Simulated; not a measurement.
## G0W0 on several functionals: MgO (4H polytype) (P6_3mc)

One-shot GW is not self-consistent; how far does the start matter for MgO (4H polytype) (P6_3mc)?

Main program and level: unnamed code; G0W0 on several functionals, plane waves, PAW.

This is a report of a sequence of runs, with most program output left out.

The structure was built from a prototype and need not be the compound's stable phase.

In doubt: masses and optical values from hybrid runs of this build are listed as unsure (steps 3, 4), which bears on the screening that GW takes from such a start.

**1. Starting point**

It takes space group P6_3mc (No. 186, hexagonal). The conventional cell has a = 3.216 Å, b = 3.216 Å, c = 10.283 Å, α = 90.00°, β = 90.00°, γ = 120.00°. Mg has 4 O at 1.95 to 1.97 Å nearest. Nearest to Mg lie 4 O at 1.95 to 1.96 Å. Nearest to O lie 4 Mg at 1.96 to 1.97 Å. Nearest to O lie 4 Mg at 1.95 Å. Farther neighbours and most contacts between anions are not listed.

The structure was relaxed with LDA. This is not the form that MgO usually takes at ambient conditions. The runs that relaxed it are not among those shown.

**2. G0W0 on LDA**

G0W0 replaces the xc potential by the self-energy, built once from these orbitals. Only a window of levels is corrected, while the sums run over the empty bands that the input names. This step takes PAW set soft_1 files.

This step: G0W0 on LDA, plane waves, PAW; PAW set soft_1.

File input.yaml:

```yaml
crystal:
  lattice:
    - [3.2156474705, 0.0, 0.0]
    - [-1.6078237353, 2.7848323991, 0.0]
    - [0.0, 0.0, 10.2832698745]
  atoms:
    - { symbol: Mg, position: [0.0, 0.0, -0.0022218417] }
    - { symbol: Mg, position: [0.3333333333, 0.6666666667, 0.2491126581] }
    - { symbol: Mg, position: [0.0, 0.0, 0.4977781583] }
    - { symbol: Mg, position: [0.6666666667, 0.3333333333, 0.7491126581] }
    - { symbol: O, position: [0.0, 0.0, 0.1892272191] }
    - { symbol: O, position: [0.3333333333, 0.6666666667, 0.4388819645] }
    - { symbol: O, position: [0.0, 0.0, 0.6892272191] }
    - { symbol: O, position: [0.6666666667, 0.3333333333, 0.9388819645] }
kpoints:
  mp_grid: { grid: [6, 6, 2] }
hamiltonian:
  xc: lda
  pseudopotentials: { kind: paw, paw: { folder: soft_1 }, xc_functional: pbe }
scf:
  occupations: { method: fixed }
gw:
  n_empty_bands: 274
  ecut_chi: 120.0
  qp_bands: [v2, c2]
  qp_kpoints: band_edges
  screening: { model: contour_deformation }
```

Started as:

```bash
dft run input.yaml --threads 4 --pin off --max-ram 17510MiB --backend cpu --events-out ev --progress --plain --runs-dir out
```

The job ended after 3.3 min (4 threads of Arm Neoverse V1, shared host; peak memory 1.4 GiB; 12 min of CPU time).

Numbers from this step:

```
bands summed                                 : 306
RPA ε∞ on this mesh (eigenvalues)            : 2.927, 2.927, 2.962
plane waves in the screening matrix          : 265
q-points in the mesh                         : 72
G0W0 gap on the mesh                         : 5.888 eV
k of the valence top                         : 0, 0, 0
k of the conduction bottom                   : 0, 0, 0
starting gap on the mesh                     : 3.690 eV
Z at the valence top                         : 0.7644
Z at the conduction bottom                   : 0.8402
least direct G0W0 gap on the computed points : 5.888 eV
```

The gap on the mesh goes from 3.69 eV to 5.89 eV, a correction of +2.20 eV. Between the two edge states, bare exchange in place of the xc potential would open the gap by 9.87 eV, and correlation takes back 7.68 eV.

**3. G0W0 on HSE06**

The same correction from a different start measures what one shot leaves open.

This step: G0W0 on HSE06, plane waves, PAW; PAW set soft_1.

input.yaml, as its differences from that of step 2:

```diff
@@ -17,4 +17,4 @@
 hamiltonian:
-  xc: lda
-  pseudopotentials: { kind: paw, paw: { folder: soft_1 }, xc_functional: pbe }
+  xc: hse06
+  pseudopotentials: { kind: paw, paw: { folder: soft_1 } }
 scf:
```

Elapsed: 4.9 min, on 4 threads; peak memory 1.9 GiB; 18 min of CPU time.

This step gave:

| Quantity | Value |
| --- | --- |
| bands summed | 306 |
| RPA ε∞ on this mesh (eigenvalues) | 2.423, 2.423, 2.446 |
| plane waves in the screening matrix | 265 |
| q-points in the mesh | 72 |
| G0W0 gap on the mesh | 6.745 eV |
| k of the valence top | 0, 0, 0 |
| k of the conduction bottom | 0, 0, 0 |
| starting gap on the mesh | 5.430 eV |
| Z at the valence top | 0.8045 |
| Z at the conduction bottom | 0.8698 |
| least direct G0W0 gap on the computed points | 6.745 eV |

Against the run with 6×6×2 mesh, 274 empty bands, screening to 120 eV, PAW set soft_1 files on LDA, the gap moves by +0.86 eV, while the start moved by +1.74 eV.

**4. G0W0 on PBE0**

This step: G0W0 on PBE0, plane waves, PAW; PAW set soft_1.

input.yaml, as its differences from that of step 3:

```diff
@@ -17,3 +17,3 @@
 hamiltonian:
-  xc: hse06
+  xc: pbe0
   pseudopotentials: { kind: paw, paw: { folder: soft_1 } }
```

It took 5.3 min on 4 threads; peak memory 1.9 GiB; 19 min of CPU time.

Numbers from this step:

* bands summed: 306
* RPA ε∞ on this mesh (eigenvalues): 2.344, 2.344, 2.364
* plane waves in the screening matrix: 265
* G0W0 gap on the mesh: 6.970 eV
* k of the valence top: 0, 0, 0
* k of the conduction bottom: 0, 0, 0
* starting gap on the mesh: 6.143 eV
* least direct G0W0 gap on the computed points: 6.970 eV

Against the run with 6×6×2 mesh, 274 empty bands, screening to 120 eV, PAW set soft_1 files on HSE06, the gap moves by +0.23 eV, while the start moved by +0.71 eV.

**5. The starts together**

All on the 6×6×2 mesh with 274 empty bands and screening to 120 eV. Times are wall times on 4 threads of Arm Neoverse V1, shared host, good to a factor of about two.

| start | starting gap (eV) | shift (eV) | G0W0 gap (eV) | RPA ε∞ (harmonic mean) | Z (valence, conduction) | time |
| --- | --- | --- | --- | --- | --- | --- |
| LDA | 3.69 | +2.20 | 5.89 | 2.94 | 0.76, 0.84 | 3.3 min |
| HSE06 | 5.43 | +1.31 | 6.74 | 2.43 | 0.80, 0.87 | 4.9 min |
| PBE0 | 6.14 | +0.83 | 6.97 | 2.35 | 0.81, 0.88 | 5.3 min |

The parts of the quasiparticle energy at the two band edges (eV; QP = start + Σx + Σc − Vxc):

| run | edge | start | Σx | Σc | Vxc | Z | QP |
| --- | --- | --- | --- | --- | --- | --- | --- |
| LDA | valence top | 4.61 | -25.86 | 4.37 | -20.38 | 0.76 | 3.50 |
| LDA | conduction bottom | 8.30 | -7.83 | -3.31 | -12.23 | 0.84 | 9.39 |
| HSE06 | valence top | 3.75 | -25.95 | 3.85 | -21.51 | 0.80 | 3.16 |
| HSE06 | conduction bottom | 9.18 | -7.15 | -3.09 | -10.97 | 0.87 | 9.91 |
| PBE0 | valence top | 3.35 | -25.95 | 3.70 | -21.92 | 0.81 | 3.02 |
| PBE0 | conduction bottom | 9.49 | -7.15 | -3.01 | -10.66 | 0.88 | 9.99 |

For a hybrid start, Vxc holds its share of exact exchange.

**6. Outcome**

* G0W0@LDA: 5.89 eV (start 3.69 eV)
* G0W0@HSE06: 6.74 eV (start 5.43 eV)
* G0W0@PBE0: 6.97 eV (start 6.14 eV)
* known limits: not at the basis limit

The starting gaps span 2.45 eV and the G0W0 gaps 1.08 eV. Between LDA and PBE0, 1.08 eV of the 2.45 eV survives, 44 %. PBE0 screens less than LDA (ε∞ 2.35 against 2.94). Of the 1.08 eV by which its G0W0 gap is higher, the correlation part gives +0.96 eV, and exchange with the one-particle terms, which follow the orbitals, +0.12 eV. The smallest correction, +0.83 eV, is on PBE0, the start nearest to reproducing itself. Bands and cutoff are finite, so the gap is not at the basis limit. The miss can reach some tenths of an eV and take either sign; the mesh is an error of its own.

[Paths, hosts, dates, memory and timing lines, banners, echoed tables and standing remarks are left out of the program output.]

[Logs are printed without paths, hosts, clocks, repeated set-up lines and the standing remarks that a program may print on its own settings, such as how far it seeks lower states.]

[Runs of the session that timed out or met a known fault of the program may be left out.]

[Cells called generated may have been cut or substituted from an entry of the Crystallography Open Database or the Materials Project.]

[Hosts, paths, dates, database ids (printed as entryN), source tags and the programs' standing remarks are cut or masked in the printed files.]
